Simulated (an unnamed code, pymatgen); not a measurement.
## Cd2CoS2Cl2: diffraction from a script

Wanted: positions, intensities and indices of the lines of Cd2CoS2Cl2. The structure is made up (other elements in a known structure type) and was relaxed with DFT (PBE) in that symmetry; it need not be stable.

Library: pymatgen 2026.9.24; kinematic powder X-ray diffraction, neutral independent atoms without anomalous dispersion, Lorentz-polarisation factor of an unpolarised beam without monochromator.

## Run 1: Cu Kα1 X-rays, λ = 1.54056 Å

Contents of sample.cif:

```cif
data_sample
_cell_length_a 4.71443
_cell_length_b 4.71443
_cell_length_c 13.36275
_cell_angle_alpha 90.0000
_cell_angle_beta 90.0000
_cell_angle_gamma 90.0000
_space_group_name_H-M_alt 'I4/mmm'
_space_group_IT_number 139
loop_
_space_group_symop_operation_xyz
  'x,y,z'
  '-x,-y,-z'
  '-y,x,z'
  'y,-x,-z'
  '-x,-y,z'
  'x,y,-z'
  'y,-x,z'
  '-y,x,-z'
  'x,-y,-z'
  '-x,y,z'
  '-y,-x,-z'
  'y,x,z'
  '-x,y,-z'
  'x,-y,z'
  'y,x,-z'
  '-y,-x,z'
  'x+1/2,y+1/2,z+1/2'
  '-x+1/2,-y+1/2,-z+1/2'
  '-y+1/2,x+1/2,z+1/2'
  'y+1/2,-x+1/2,-z+1/2'
  '-x+1/2,-y+1/2,z+1/2'
  'x+1/2,y+1/2,-z+1/2'
  'y+1/2,-x+1/2,z+1/2'
  '-y+1/2,x+1/2,-z+1/2'
  'x+1/2,-y+1/2,-z+1/2'
  '-x+1/2,y+1/2,z+1/2'
  '-y+1/2,-x+1/2,-z+1/2'
  'y+1/2,x+1/2,z+1/2'
  '-x+1/2,y+1/2,-z+1/2'
  'x+1/2,-y+1/2,z+1/2'
  'y+1/2,x+1/2,-z+1/2'
  '-y+1/2,-x+1/2,z+1/2'
loop_
_atom_site_label
_atom_site_type_symbol
_atom_site_fract_x
_atom_site_fract_y
_atom_site_fract_z
_atom_site_occupancy
  Cd1 Cd 0.500000 0.500000 0.11692 1
  Co1 Co 0.000000 0.000000 0.000000 1
  Cl1 Cl 0.000000 0.000000 0.19936 1
  S1 S 0.000000 0.500000 0.000000 1
```

run.py:

```python
from pymatgen.analysis.diffraction.xrd import XRDCalculator
from pymatgen.io.cif import CifParser

s = CifParser("sample.cif", occupancy_tolerance=1.01).parse_structures(primitive=False)[0]
print(s.composition.formula, "|", len(s), "sites | density %.3f g/cm^3" % s.density)
calc = XRDCalculator(wavelength="CuKa1", debye_waller_factors={"Cd": 0.48, "Co": 0.76, "Cl": 0.89, "S": 0.88})
pat = calc.get_pattern(s, two_theta_range=(5, 75))
from math import pi
print("  2theta        Q        d        I  hkl")
for tt, d, i, hkls in zip(pat.x, pat.d_hkls, pat.y, pat.hkls):
    if i >= 2:
        print(f"{tt:8.3f} {2 * pi / d:8.4f} {d:8.4f} {i:8.2f}  " + " ".join("(" + " ".join(map(str, h["hkl"])) + ")x%d" % h["multiplicity"] for h in hkls))
```

```console
$ python run.py
```

```text
Cd4 Co2 S4 Cl4 | 14 sites | density 4.683 g/cm^3
  2theta        Q        d        I  hkl
  13.240   0.9404   6.6814    27.99  (0 0 2)x2
  19.955   1.4133   4.4459    32.29  (1 0 1)x8
  26.662   1.8808   3.3407     2.99  (0 0 4)x2
  26.720   1.8848   3.3336   100.00  (1 1 0)x4
  27.526   1.9406   3.2377    40.00  (1 0 3)x8
  29.930   2.1064   2.9829     2.64  (1 1 2)x8
  38.104   2.6627   2.3597    36.69  (1 1 4)x8
  38.146   2.6655   2.3572    76.35  (2 0 0)x4
  38.697   2.7025   2.3250    87.70  (1 0 5)x8
  40.549   2.8265   2.2229     6.14  (2 0 2)x8
  43.415   3.0170   2.0826     9.09  (2 1 1)x16
  47.148   3.2623   1.9260     3.13  (2 0 4)x8
  47.683   3.2971   1.9057    17.56  (2 1 3)x16
  51.613   3.5510   1.7694     2.51  (1 0 7)x8
  54.923   3.7616   1.6703     5.24  (0 0 8)x2
  55.049   3.7696   1.6668    22.97  (2 2 0)x4
  55.465   3.7958   1.6553    54.12  (2 1 5)x16
  56.887   3.8851   1.6172     2.03  (2 2 2)x8
  62.102   4.2074   1.4934     4.51  (1 1 8)x8
  62.219   4.2145   1.4908    15.16  (3 1 0)x8
  62.634   4.2398   1.4820     3.60  (3 0 3)x8
  65.901   4.4367   1.4162     2.98  (1 0 9)x8
  65.958   4.4401   1.4151     2.21  (2 1 7)x16
  68.831   4.6103   1.3629     9.83  (2 0 8)x8
  68.915   4.6152   1.3614    11.07  (3 1 4)x16
  69.308   4.6383   1.3546    12.61  (3 0 5)x8
  70.401   4.7020   1.3363     2.51  (0 0 10)x2
```

It took 1.2 s on 4 threads of Arm Neoverse V2, on a shared host, peak memory 0.17 GiB.

27 lines are printed; the strongest is 110 at 26.72° (d = 3.334 Å).

## Run 2

Contents of POSCAR:

```
sample
1.0
    4.7144276100     0.0000000000     0.0000000000
    0.0000000000     4.7144276100     0.0000000000
    0.0000000000     0.0000000000    13.3627457300
Cd Co Cl S
4 2 4 4
Direct
0.50000000 0.50000000 0.11692000
0.00000000 0.00000000 0.38308000
0.00000000 0.00000000 0.61692000
0.50000000 0.50000000 0.88308000
0.00000000 0.00000000 0.00000000
0.50000000 0.50000000 0.50000000
0.00000000 0.00000000 0.19936000
0.50000000 0.50000000 0.30064000
0.50000000 0.50000000 0.69936000
0.00000000 0.00000000 0.80064000
0.00000000 0.50000000 0.00000000
0.50000000 0.00000000 0.00000000
0.50000000 0.00000000 0.50000000
0.00000000 0.50000000 0.50000000
```

Contents of run.py:

```python
from pymatgen.analysis.diffraction.xrd import XRDCalculator
from pymatgen.core import Structure

s = Structure.from_file("POSCAR")
print(s.composition.formula, "|", len(s), "sites | density %.3f g/cm^3" % s.density)
calc = XRDCalculator(wavelength="CuKa1", debye_waller_factors={"Cd": 0.38, "Co": 0.44, "Cl": 0.53, "S": 0.63})
pat = calc.get_pattern(s, two_theta_range=(90, 10))
print("two_theta,d_spacing,intensity,reflections")
for tt, d, i, hkls in zip(pat.x, pat.d_hkls, pat.y, pat.hkls):
    if i < 0.1:
        continue
    print(f"{tt:.3f},{d:.4f},{i:.2f}," + " ".join("(" + " ".join(map(str, h["hkl"])) + ")x%d" % h["multiplicity"] for h in hkls))
```

```console
$ python run.py
```

```text
Cd4 Co2 S4 Cl4 | 14 sites | density 4.683 g/cm^3
ValueError: not enough values to unpack (expected 3, got 0)
```

Time and hardware: 1.4 s on 4 threads of Arm Neoverse V2, with other jobs on the host, peak memory 0.17 GiB.

What went wrong?

The fault: two-theta limits reversed. The range goes low to high. This output isn't the pattern of the compound under the conditions meant.

**Reading.** The cell of run 1 is tetragonal, I4/mmm. All indices obey h+k+l=2n, so the lattice is body-centred (I). The space group sets no further condition on zones or rows. Absences alone leave I4, I-4, I4/m, I422, I4mm, I-4m2, I-42m and I4/mmm; intensities must choose among them.

[Logs are printed without paths, hosts, clocks, repeated set-up lines and the standing remarks that a program may print on its own settings, such as how far it seeks lower states.]

[A formula made up here can match a known compound.]
